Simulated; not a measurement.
**Decaying states in the gap of CsCaIF2**

Aim: relax a made-up compound, CsCaIF2, and see how good a tunnel barrier it would be. It is built by putting I for part of the F in the CsCaF3 structure of space group Pm-3m, with the volume rescaled by atomic radii. The parent structure comes from the Materials Project.

Method: PBEsol DFT, plane waves, PAW files, in the first sound run; inputs show where later runs differ.

This is a report of a sequence of runs, with most program output left out.

The structure was built from a prototype and need not be the compound's stable phase.

### Step 1. Starting point

Symmetry: P4/mmm, No. 123, tetragonal system. The conventional cell has a = 4.801 Å, b = 4.801 Å, c = 4.801 Å, α = 90.00°, β = 90.00°, γ = 90.00°. Nearest to Cs lie 4 I at 3.39 Å and 8 F at 3.39 Å. Nearest to Ca lie 2 I at 2.40 Å and 4 F at 2.40 Å. F has 2 Ca at 2.40 Å and 4 Cs at 3.39 Å nearest. Nearest to I lie 2 Ca at 2.40 Å and 4 Cs at 3.39 Å. It derives from CsCaF3. I for part of the F in the CsCaF3 structure of space group Pm-3m. Farther neighbours and most contacts between anions are not listed.

Structure file:

```cif
data_structure
_symmetry_space_group_name_H-M 'P4/mmm'
_symmetry_Int_Tables_number 123
_cell_length_a 4.8011
_cell_length_b 4.8011
_cell_length_c 4.8011
_cell_angle_alpha 90.000
_cell_angle_beta 90.000
_cell_angle_gamma 90.000
_cell_volume 110.67
loop_
_atom_site_label
_atom_site_type_symbol
_atom_site_symmetry_multiplicity
_atom_site_Wyckoff_symbol
_atom_site_fract_x
_atom_site_fract_y
_atom_site_fract_z
_atom_site_occupancy
Cs1 Cs 1 a 0.00000 0.00000 0.00000 1
Ca1 Ca 1 d 0.50000 0.50000 0.50000 1
F1 F 2 e 0.00000 0.50000 0.50000 1
I1 I 1 c 0.50000 0.50000 0.00000 1
```

### Step 2. Cell and atoms at rest

The substituted atoms don't fit the parent's cell, so cell and atoms relax together. A small smearing keeps the run stable in case the gap closes on the way.

The input, input.yaml:

```yaml
crystal:
  lattice:
    - [4.8011383358, 0.0, 0.0]
    - [0.0, 4.8011383358, 0.0]
    - [0.0, 0.0, 4.8011383358]
  atoms:
    - { symbol: Cs, position: [0.0, 0.0, 0.0] }
    - { symbol: Ca, position: [0.5, 0.5, 0.5] }
    - { symbol: F, position: [0.0, 0.5, 0.5] }
    - { symbol: F, position: [0.5, 0.0, 0.5] }
    - { symbol: I, position: [0.5, 0.5, 0.0] }
kpoints:
  mp_grid: { grid: [4, 4, 4] }
scf:
  occupations: { method: gaussian, width: 0.03 }
hamiltonian:
  xc: pbesol
output:
  forces: true
  stress: true
relax:
  f_tol: 0.02
  max_steps: 60
  cell: {}
```

Run with:

```
$ dft run input.yaml --threads 2 --pin off --max-ram 4096MiB --backend cpu --events-out ev --progress --plain --runs-dir out
```

Wall time 28 s (2 threads of Arm Neoverse V2, shared host); peak memory 0.45 GiB.

The steps of the relaxation:

| step | energy less that of the first step (eV) | largest force component (eV/Å) | pressure (GPa) | volume (Å³) |
| --- | --- | --- | --- | --- |
| 1 | 0.0000 | 0.0000 | 16.25 | 110.67 |
| 2 | -1.2312 | 0.0000 | 10.08 | 116.41 |
| 3 | -1.9760 | 0.0000 | 5.60 | 122.05 |
| 4 | -2.3693 | 0.0000 | 2.39 | 127.02 |
| 5 | -2.4923 | 0.0000 | 0.52 | 130.05 |
| 6 | -2.4962 | 0.0000 | 0.00 | 131.04 |
| 7 | -2.4964 | 0.0000 | 0.02 | 130.97 |
| 8* | -2.7446 | 0.0000 | 2.22 | 130.97 |
| 9 | -2.8306 | 0.0000 | 0.92 | 135.93 |
| 10 | -2.8509 | 0.0000 | 0.16 | 139.58 |
| 11 | -2.8506 | 0.0000 | 0.02 | 140.47 |
| 12 | -2.8504 | 0.0000 | 0.00 | 140.58 |
| 13* | -2.8747 | 0.0000 | 0.11 | 140.58 |
| 14 | -2.8749 | 0.0000 | 0.02 | 141.31 |
| 15 | -2.8748 | 0.0000 | 0.00 | 141.46 |
| 16* | -2.8760 | 0.0000 | 0.01 | 141.46 |

Relaxation steps marked * repeat the geometry before them on a plane-wave basis chosen anew for their cell, so energy and pressure can jump there.

The run keeps the 16 symmetry operations that it works with, so distortions that break them were not tested.

| cell as run | before | after | change |
| --- | --- | --- | --- |
| a (Å) | 4.801 | 4.788 | -0.3 % |
| b (Å) | 4.801 | 4.788 | -0.3 % |
| c (Å) | 4.801 | 6.171 | +28.5 % |
| volume (Å³/atom) | 22.13 | 28.29 | +27.8 % |

The relaxed structure:

```xyz
5
Lattice="4.7880 0.0000 0.0000 0.0000 4.7880 0.0000 0.0000 0.0000 6.1706" Properties=species:S:1:pos:R:3 pbc="T T T"
Cs    0.0000    0.0000    0.0000
Ca    2.3940    2.3940    3.0853
F     0.0000    2.3940    3.0853
F     2.3940    0.0000    3.0853
I     2.3940    2.3940    0.0000
```

Numbers from this step:

```
free energy  : -16420.2294 eV
Fermi energy : 5.482 eV
pressure     : 0.005304 GPa
```

The largest force component on a free atom ends at 5.6e-29 eV/Å.

### Step 3. Band edges

The energy window and the wavevectors of the next steps follow from the band edges, so these are searched first, off the mesh as well.

The input, input.yaml:

```yaml
crystal:
  lattice:
    - [4.7880402209, 0.0, 0.0]
    - [0.0, 4.7880402209, 0.0]
    - [0.0, 0.0, 6.170558456]
  atoms:
    - { symbol: Cs, position: [0.0, 0.0, 0.0] }
    - { symbol: Ca, position: [0.5, 0.5, 0.5] }
    - { symbol: F, position: [0.0, 0.5, 0.5] }
    - { symbol: F, position: [0.5, 0.0, 0.5] }
    - { symbol: I, position: [0.5, 0.5, 0.0] }
kpoints:
  mp_grid: { grid: [6, 6, 6] }
  band_path: { path: [VBM, CBM], npoints: 30 }
scf:
  occupations: { method: fixed }
hamiltonian:
  xc: pbesol
output:
  eigenvalues: true
  write_potential: true
  write_density: true
  volumetric_format: npy
  elf: true
```

It took 14 s on 2 threads; peak memory 0.46 GiB; 27 s of CPU time.

This step gave:

```yaml
free_energy: -16420.2303 eV
fermi_energy: 3.328 eV
gap_on_the_k_mesh: 4.307 eV
gap_on_path: 4.307 eV, by band count; negative where bands overlap
direct_gap_on_path: 4.421 eV
edge_places_on_path: 0, 1.058 1/A along the path
```

Electronic bands along the path, in eV, zero at the Fermi level (highest filled level under fixed occupations); v1 is the highest filled band, c1 the lowest empty one:

| point | v4 | v3 | v2 | v1 | c1 | c2 | c3 | c4 |
| --- | --- | --- | --- | --- | --- | --- | --- | --- |
| VBM | -1.46 | -0.90 | 0.00 | 0.00 | 5.19 | 5.19 | 6.91 | 6.91 |
| halfway | -1.34 | -1.07 | -0.95 | -0.15 | 5.51 | 5.96 | 6.19 | 6.33 |
| CBM | -1.16 | -0.63 | -0.11 | -0.11 | 4.31 | 4.50 | 5.39 | 5.39 |

ELF in the ac plane at fractional y = 0.500, with atoms of Ca and F and I within 0.2 Å of it. It is the smooth field of the valence electrons, not physical close to the nuclei.

Ten even steps from '0' (0.01) to '9' (0.85), each cell a mean:
```
01687522478840
01588755678730
00378877888510
00037888885200
10001233221000
54100022100024
87501588730268
89713999971489
68814999981497
79814999981498
98612799950379
65300145310146
21000111110002
00014666663100
00268888887410
00488766788720
01588643578830
01687524368840
```
Columns run along a (4.8 Å), rows up along c (6.2 Å). Atoms in or near the plane, at fractional coordinates: Ca at (0.50, 0.50), F at (0.00, 0.50), I at (0.50, 0.00).

Electrostatic potential energy in the ac plane at fractional y = 0.500, with atoms of Ca and F and I within 0.2 Å of it. With pseudopotentials it is smooth inside the atoms' cores, unlike the true potential.

Values in eV, 18 rows by 14 columns, each cell a mean:
```
  8   8   8   4  -9 -10   6  10  -1 -13  -3   6   8   8
  9   9   8   6  -3 -13 -11  -8 -13 -10   2   7   8   9
  9   9   9   7   4  -3 -10 -11  -7   0   6   8   9   9
 10   9   9   8   7   5   3   2   3   6   8   9   9   9
 10  10   9   8   7   5   4   4   4   6   7   9  10  10
 10  10   9   8   5   2  -1  -2   0   3   6   9  10  10
  3   8   9   7   2  -6 -16 -20 -12  -2   4   8   9   6
-31 -15   6   5  -3 -22 -40 -43 -35 -14   2   7  -1 -24
-40 -29   0   5  -7 -31 -43 -43 -41 -21   0   6 -12 -37
-37 -24   3   5  -5 -27 -42 -43 -39 -18   1   6  -7 -32
-12   0   8   6   0 -13 -29 -33 -23  -7   3   7   7  -6
 10  10   9   7   4   0  -5  -7  -3   2   6   8  10  10
 10  10   9   8   6   4   3   2   3   5   7   9  10  10
 10  10   9   8   7   5   4   4   5   6   8   9   9  10
  9   9   9   8   6   2  -3  -5  -1   3   7   8   9   9
  9   9   8   7   0 -10 -14 -13 -13  -6   4   8   8   9
  8   8   8   5  -7 -12  -1   5  -6 -13  -1   6   8   8
  8   8   7   3 -11  -7  10  11   5 -13  -4   6   8   8
```
Columns run along a (4.8 Å; values clipped at the 3rd and 97th percentile), rows up along c (6.2 Å). Atoms in or near the plane, at fractional coordinates: Ca at (0.50, 0.50), F at (0.00, 0.50), I at (0.50, 0.00).

Valence density in the ac plane at fractional y = 0.500, with atoms of Ca and F and I within 0.2 Å of it. It is the smooth field of the valence electrons, not physical close to the nuclei.

Values in e/Å³, 18 rows by 14 columns, each cell a mean:
```
 0  0  0  0  1  3 10 13  7  1  0  0  0  0
 0  0  0  0  1  1  3  4  2  1  0  0  0  0
 0  0  0  0  0  1  1  1  1  0  0  0  0  0
 0  0  0  0  0  0  0  0  0  0  0  0  0  0
 0  0  0  0  0  0  0  0  0  0  0  0  0  0
 0  0  0  0  0  0  0  0  0  0  0  0  0  0
 1  1  0  0  0  0  1  1  1  0  0  0  0  1
 5  3  1  0  0  2  4  5  3  1  0  0  1  4
12  5  1  0  1  3  6  6  4  1  0  0  2  8
 9  4  1  0  0  2  5  6  4  1  0  0  2  6
 2  1  0  0  0  1  2  3  2  0  0  0  1  2
 0  0  0  0  0  0  0  1  0  0  0  0  0  0
 0  0  0  0  0  0  0  0  0  0  0  0  0  0
 0  0  0  0  0  0  0  0  0  0  0  0  0  0
 0  0  0  0  0  0  1  1  0  0  0  0  0  0
 0  0  0  0  0  1  1  2  1  1  0  0  0  0
 0  0  0  0  1  2  7  9  5  1  0  0  0  0
 0  0  0  0  1  4 13 17  9  2  1  0  0  0
```
Columns run along a (4.8 Å), rows up along c (6.2 Å). Atoms in or near the plane, at fractional coordinates: Ca at (0.50, 0.50), F at (0.00, 0.50), I at (0.50, 0.00).

The searched edges give 4.31 eV, as on the mesh.

### Step 4. Complex bands, plane (100), k-mesh 6×4×6

This step: PBEsol DFT, plane waves, PAW files; complex bands by layer matching along the plane's normal.

The same crystal is laid in a cell whose first two vectors span the (100) plane (indices of the standard conventional cell, whose axes can be ordered otherwise than in the bulk input). At fixed energy and wavevector in the plane the solver finds all kz, real and complex. A few wavevectors are listed, (0, 0), (-0.5, -0.5) and (0.5, 0) in units of the plane's reciprocal vectors; the slowest state needn't be among them.

The input, input.yaml:

```yaml
crystal:
  lattice:
    - [4.788040221, 0.0, 0.0]
    - [0.0, 6.170558456, 0.0]
    - [0.0, 0.0, 4.788040221]
  atoms:
    - { symbol: Cs, position: [0.0, 0.0, 0.0] }
    - { symbol: Ca, position: [0.5, 0.5, 0.5] }
    - { symbol: F, position: [0.5, 0.5, 0.0] }
    - { symbol: F, position: [0.0, 0.5, 0.5] }
    - { symbol: I, position: [0.5, 0.0, 0.5] }
kpoints:
  mp_grid: { grid: [6, 4, 6] }
scf:
  occupations: { method: fixed }
hamiltonian:
  xc: pbesol
output:
  eigenvalues: true
  transmission:
    leads: [[0, 0]]
    kpoints: [[0.0, 0.0], [-0.5, -0.5], [0.5, 0.0]]
    e_range: [-1.0, 5.31]
    de: 0.13
```

Elapsed: 63 s, on 2 threads; peak memory 0.78 GiB; 1.7 min of CPU time.

Numbers from this step:

* Fermi energy: 3.329 eV
* level to which the leads are filled: 2.154 eV from the Fermi level
* decay constant at the filling level, zone centre: 0.3093 Å⁻¹
* decay constant at the filling level, slowest listed point: 0.3093 Å⁻¹

K parallel (0, 0); values up to 1.5 1/Å, a degenerate pair printed once or twice; energies at which all values exceed this have no row. The Im kz of the slowest decaying states by energy, zero at the highest filled level on the SCF mesh:

| energy (eV) | decay 1 (Å⁻¹) | decay 2 (Å⁻¹) | decay 3 (Å⁻¹) | decay 4 (Å⁻¹) |
| --- | --- | --- | --- | --- |
| -1.00 | 0.0321 | 0.259 | 0.373 | 0.587 |
| -0.74 | 0.350 | 0.541 | 0.648 | 0.749 |
| -0.48 | 0.301 | 0.398 | 0.632 | 0.665 |
| -0.22 | 0.427 | 0.430 | 0.662 | 0.691 |
| 0.04 | 0.121 | 0.153 | 0.453 | 0.492 |
| 0.30 | 0.189 | 0.237 | 0.471 | 0.536 |
| 0.56 | 0.229 | 0.286 | 0.485 | 0.566 |
| 0.69 | 0.245 | 0.304 | 0.491 | 0.579 |
| 0.95 | 0.268 | 0.333 | 0.501 | 0.594 |
| 1.21 | 0.285 | 0.355 | 0.507 | 0.575 |
| 1.47 | 0.297 | 0.370 | 0.512 | 0.555 |
| 1.73 | 0.305 | 0.382 | 0.514 | 0.534 |
| 1.99 | 0.309 | 0.390 | 0.508 | 0.517 |
| 2.25 | 0.309 | 0.394 | 0.485 | 0.513 |
| 2.51 | 0.306 | 0.397 | 0.459 | 0.508 |
| 2.77 | 0.299 | 0.396 | 0.432 | 0.501 |
| 3.03 | 0.288 | 0.394 | 0.402 | 0.491 |
| 3.29 | 0.271 | 0.370 | 0.390 | 0.477 |
| 3.55 | 0.245 | 0.335 | 0.383 | 0.458 |
| 3.68 | 0.228 | 0.316 | 0.379 | 0.447 |
| 3.94 | 0.182 | 0.272 | 0.369 | 0.420 |
| 4.20 | 0.102 | 0.210 | 0.357 | 0.388 |
| 4.46 | 0.0797 | 0.343 | 0.353 | 0.489 |
| 4.72 | 0.316 | 0.326 | 0.437 | 0.554 |
| 4.98 | 0.278 | 0.306 | 0.361 | 0.448 |
| 5.24 | 0.234 | 0.235 | 0.281 | 0.285 |

K parallel (-0.5, -0.5); values up to 1.5 1/Å, a degenerate pair printed once or twice; energies at which all values exceed this have no row. The Im kz of the slowest decaying states by energy, zero at the highest filled level on the SCF mesh:

| energy (eV) | decay 1 (Å⁻¹) | decay 2 (Å⁻¹) | decay 3 (Å⁻¹) | decay 4 (Å⁻¹) |
| --- | --- | --- | --- | --- |
| -1.00 | 0.149 | 0.389 | 0.530 | 0.696 |
| -0.74 | 0.365 | 0.426 | 0.590 | 0.761 |
| -0.48 | 0.455 | 0.575 | 0.625 | 0.804 |
| -0.22 | 0.477 | 0.646 | 0.698 | 0.834 |
| 0.04 | 0.0738 | 0.0835 | 0.496 | 0.659 |
| 0.30 | 0.192 | 0.221 | 0.511 | 0.665 |
| 0.56 | 0.251 | 0.293 | 0.524 | 0.667 |
| 0.69 | 0.273 | 0.320 | 0.529 | 0.666 |
| 0.95 | 0.309 | 0.366 | 0.538 | 0.663 |
| 1.21 | 0.336 | 0.402 | 0.545 | 0.656 |
| 1.47 | 0.358 | 0.432 | 0.550 | 0.646 |
| 1.73 | 0.376 | 0.457 | 0.554 | 0.634 |
| 1.99 | 0.390 | 0.479 | 0.557 | 0.620 |
| 2.25 | 0.402 | 0.497 | 0.558 | 0.603 |
| 2.51 | 0.411 | 0.512 | 0.558 | 0.584 |
| 2.77 | 0.418 | 0.524 | 0.557 | 0.563 |
| 3.03 | 0.423 | 0.534 | 0.539 | 0.555 |
| 3.29 | 0.426 | 0.512 | 0.541 | 0.552 |
| 3.55 | 0.428 | 0.482 | 0.538 | 0.546 |
| 3.68 | 0.428 | 0.465 | 0.518 | 0.544 |
| 3.94 | 0.426 | 0.429 | 0.476 | 0.538 |
| 4.20 | 0.386 | 0.423 | 0.427 | 0.531 |
| 4.46 | 0.336 | 0.371 | 0.419 | 0.522 |
| 4.72 | 0.273 | 0.300 | 0.412 | 0.512 |
| 4.98 | 0.186 | 0.203 | 0.404 | 0.500 |
| 5.24 | 0.393 | 0.487 | 0.523 | 0.644 |

K parallel (0.5, 0); values up to 1.5 1/Å, a degenerate pair printed once or twice; energies at which all values exceed this have no row. Im kz of the slowest decaying states against energy, zero at the highest filled level on the SCF mesh:

| energy (eV) | decay 1 (Å⁻¹) | decay 2 (Å⁻¹) | decay 3 (Å⁻¹) | decay 4 (Å⁻¹) |
| --- | --- | --- | --- | --- |
| -1.00 | 0.0304 | 0.332 | 0.800 | 0.975 |
| -0.74 | 0.172 | 0.384 | 0.389 | 0.936 |
| -0.48 | 0.410 | 0.420 | 0.704 | 0.852 |
| -0.22 | 0.447 | 0.523 | 0.823 | 0.932 |
| 0.04 | 0.130 | 0.165 | 0.468 | 0.596 |
| 0.30 | 0.209 | 0.266 | 0.484 | 0.648 |
| 0.56 | 0.260 | 0.330 | 0.497 | 0.687 |
| 0.69 | 0.279 | 0.356 | 0.503 | 0.702 |
| 0.95 | 0.312 | 0.398 | 0.512 | 0.728 |
| 1.21 | 0.338 | 0.432 | 0.519 | 0.747 |
| 1.47 | 0.359 | 0.461 | 0.525 | 0.761 |
| 1.73 | 0.377 | 0.484 | 0.528 | 0.771 |
| 1.99 | 0.391 | 0.504 | 0.530 | 0.778 |
| 2.25 | 0.402 | 0.521 | 0.530 | 0.778 |
| 2.51 | 0.412 | 0.528 | 0.534 | 0.754 |
| 2.77 | 0.419 | 0.525 | 0.544 | 0.728 |
| 3.03 | 0.424 | 0.520 | 0.552 | 0.700 |
| 3.29 | 0.427 | 0.513 | 0.557 | 0.669 |
| 3.55 | 0.429 | 0.505 | 0.559 | 0.634 |
| 3.68 | 0.429 | 0.499 | 0.559 | 0.615 |
| 3.94 | 0.428 | 0.487 | 0.557 | 0.574 |
| 4.20 | 0.426 | 0.471 | 0.525 | 0.530 |
| 4.46 | 0.421 | 0.450 | 0.465 | 0.467 |
| 4.72 | 0.386 | 0.394 | 0.415 | 0.422 |
| 4.98 | 0.279 | 0.289 | 0.382 | 0.407 |
| 5.24 | 0.310 | 0.396 | 0.488 | 0.563 |

At the listed wavevectors the last open channel is at -0.09 eV and the next at +4.33 eV on the grid. At +2.12 eV, the grid energy nearest the filling level (the middle of the gap on the SCF mesh), the slowest state at the listed wavevectors decays with κ = 0.309 Å⁻¹, its amplitude falling by e over 3.2 Å. Through 1 nm of this crystal that state's transmission falls by exp(−2 × 0.309 Å⁻¹ × 10 Å) = 0.0021.

### Step 5. Complex bands, plane (001), k-mesh 6×6×4

The same for the (001) plane, at (0, 0), (-0.5, -0.5) and (0.5, 0), to see how the decay depends on direction.

input.yaml, the sections that differ from step 4:

```yaml
crystal:
  lattice:
    - [4.788040221, 0.0, 0.0]
    - [0.0, 4.788040221, 0.0]
    - [0.0, 0.0, 6.170558456]
  atoms:
    - { symbol: Cs, position: [0.0, 0.0, 0.0] }
    - { symbol: Ca, position: [0.5, 0.5, 0.5] }
    - { symbol: F, position: [0.0, 0.5, 0.5] }
    - { symbol: F, position: [0.5, 0.0, 0.5] }
    - { symbol: I, position: [0.5, 0.5, 0.0] }
kpoints:
  mp_grid: { grid: [6, 6, 4] }
# scf, hamiltonian, output: as in step 4
```

The job ended after 26 s (2 threads; peak memory 0.7 GiB; 50 s of CPU time).

Numbers from this step:

```yaml
decay_constant_at_the_filling_level_zone_centre: 0.3044 Å⁻¹
decay_constant_at_the_filling_level_slowest_listed_point: 0.3044 Å⁻¹
```

K parallel (0, 0); values up to 1.5 1/Å, a degenerate pair printed once or twice; energies at which all values exceed this have no row. Table of Im kz of the slowest decaying states by energy, zero at the highest filled level on the SCF mesh:

| energy (eV) | decay 1 (Å⁻¹) | decay 2 (Å⁻¹) | decay 3 (Å⁻¹) | decay 4 (Å⁻¹) |
| --- | --- | --- | --- | --- |
| -1.00 | 0.584 | 0.617 | 0.626 | 0.639 |
| -0.74 | 0.544 | 0.646 | 0.690 | 0.768 |
| -0.48 | 0.126 | 0.446 | 0.658 | 0.728 |
| -0.22 | 0.142 | 0.196 | 0.666 | 0.749 |
| 0.04 | 0.237 | 0.342 | 0.670 | 0.760 |
| 0.30 | 0.263 | 0.463 | 0.671 | 0.765 |
| 0.56 | 0.282 | 0.518 | 0.669 | 0.764 |
| 0.69 | 0.289 | 0.535 | 0.667 | 0.762 |
| 0.95 | 0.299 | 0.558 | 0.661 | 0.756 |
| 1.21 | 0.306 | 0.571 | 0.654 | 0.746 |
| 1.47 | 0.309 | 0.576 | 0.645 | 0.733 |
| 1.73 | 0.309 | 0.576 | 0.634 | 0.717 |
| 1.99 | 0.307 | 0.572 | 0.621 | 0.698 |
| 2.25 | 0.301 | 0.565 | 0.607 | 0.676 |
| 2.51 | 0.294 | 0.554 | 0.591 | 0.650 |
| 2.77 | 0.283 | 0.540 | 0.573 | 0.620 |
| 3.03 | 0.269 | 0.523 | 0.553 | 0.585 |
| 3.29 | 0.252 | 0.502 | 0.531 | 0.542 |
| 3.55 | 0.230 | 0.479 | 0.490 | 0.508 |
| 3.68 | 0.217 | 0.458 | 0.465 | 0.495 |
| 3.94 | 0.185 | 0.375 | 0.436 | 0.467 |
| 4.20 | 0.139 | 0.224 | 0.401 | 0.436 |
| 4.46 | 0.0516 | 0.361 | 0.402 | 0.822 |
| 4.72 | 0.263 | 0.311 | 0.364 | 0.790 |
| 4.98 | 0.248 | 0.319 | 0.350 | 0.746 |
| 5.24 | 0.154 | 0.266 | 0.395 | 0.675 |

K parallel (-0.5, -0.5); values up to 1.5 1/Å, a degenerate pair printed once or twice; energies at which all values exceed this have no row. Table of Im kz of the slowest decaying states by energy, zero at the highest filled level on the SCF mesh:

| energy (eV) | decay 1 (Å⁻¹) | decay 2 (Å⁻¹) | decay 3 (Å⁻¹) | decay 4 (Å⁻¹) |
| --- | --- | --- | --- | --- |
| -1.000 | 0.168 | 0.595 | 0.745 | 0.796 |
| -0.480 | 0.305 | 0.485 | 0.668 | 0.982 |
| 0.040 | 0.184 | 0.354 | 0.715 | 1.03 |
| 0.560 | 0.378 | 0.472 | 0.749 | 1.04 |
| 0.950 | 0.387 | 0.528 | 0.769 | 1.04 |
| 1.470 | 0.390 | 0.562 | 0.791 | 1.04 |
| 1.990 | 0.385 | 0.574 | 0.811 | 1.01 |
| 2.510 | 0.373 | 0.571 | 0.831 | 0.985 |
| 3.030 | 0.356 | 0.556 | 0.855 | 0.944 |
| 3.550 | 0.331 | 0.531 | 0.890 | 0.892 |
| 3.940 | 0.307 | 0.503 | 0.842 | 0.932 |
| 4.460 | 0.266 | 0.450 | 0.754 | 0.922 |
| 4.980 | 0.209 | 0.341 | 0.605 | 0.779 |

K parallel (0.5, 0); values up to 1.5 1/Å, a degenerate pair printed once or twice; energies at which all values exceed this have no row. The Im kz of the slowest decaying states by energy, zero at the highest filled level on the SCF mesh:

| energy (eV) | decay 1 (Å⁻¹) | decay 2 (Å⁻¹) | decay 3 (Å⁻¹) | decay 4 (Å⁻¹) |
| --- | --- | --- | --- | --- |
| -1.00 | 0.604 | 0.695 | 0.701 | 1.31 |
| -0.74 | 0.0856 | 0.257 | 0.386 | 0.704 |
| -0.48 | 0.202 | 0.377 | 0.486 | 0.760 |
| -0.22 | 0.255 | 0.456 | 0.542 | 0.779 |
| 0.04 | 0.288 | 0.518 | 0.578 | 0.793 |
| 0.30 | 0.311 | 0.569 | 0.602 | 0.803 |
| 0.56 | 0.327 | 0.613 | 0.618 | 0.809 |
| 0.69 | 0.333 | 0.623 | 0.634 | 0.811 |
| 0.95 | 0.342 | 0.630 | 0.674 | 0.814 |
| 1.21 | 0.348 | 0.633 | 0.716 | 0.814 |
| 1.47 | 0.351 | 0.632 | 0.769 | 0.811 |
| 1.73 | 0.352 | 0.628 | 0.807 | 0.857 |
| 1.99 | 0.350 | 0.621 | 0.801 | 0.849 |
| 2.25 | 0.347 | 0.612 | 0.792 | 0.838 |
| 2.51 | 0.341 | 0.600 | 0.782 | 0.826 |
| 2.77 | 0.334 | 0.586 | 0.771 | 0.811 |
| 3.03 | 0.325 | 0.570 | 0.757 | 0.795 |
| 3.29 | 0.314 | 0.551 | 0.741 | 0.775 |
| 3.55 | 0.301 | 0.530 | 0.723 | 0.753 |
| 3.68 | 0.293 | 0.518 | 0.713 | 0.740 |
| 3.94 | 0.276 | 0.492 | 0.692 | 0.711 |
| 4.20 | 0.257 | 0.463 | 0.668 | 0.675 |
| 4.46 | 0.233 | 0.430 | 0.630 | 0.642 |
| 4.72 | 0.205 | 0.391 | 0.578 | 0.612 |
| 4.98 | 0.170 | 0.345 | 0.522 | 0.578 |
| 5.24 | 0.122 | 0.288 | 0.460 | 0.539 |

At the listed wavevectors the last open channel is at -0.09 eV and the next at +4.33 eV on the grid. At +2.12 eV, the grid energy nearest the filling level (the middle of the gap on the SCF mesh), the slowest state at the listed wavevectors decays with κ = 0.304 Å⁻¹, its amplitude falling by e over 3.3 Å; the first such run, plane (100), gave 0.309 Å⁻¹.

(Part 1 of 2 ends here.)

[Logs are printed without paths, hosts, clocks, repeated set-up lines and the standing remarks that a program may print on its own settings, such as how far it seeks lower states.]

[Hosts, paths, dates, database ids (printed as entryN), source tags and the programs' standing remarks are cut or masked in the printed files.]
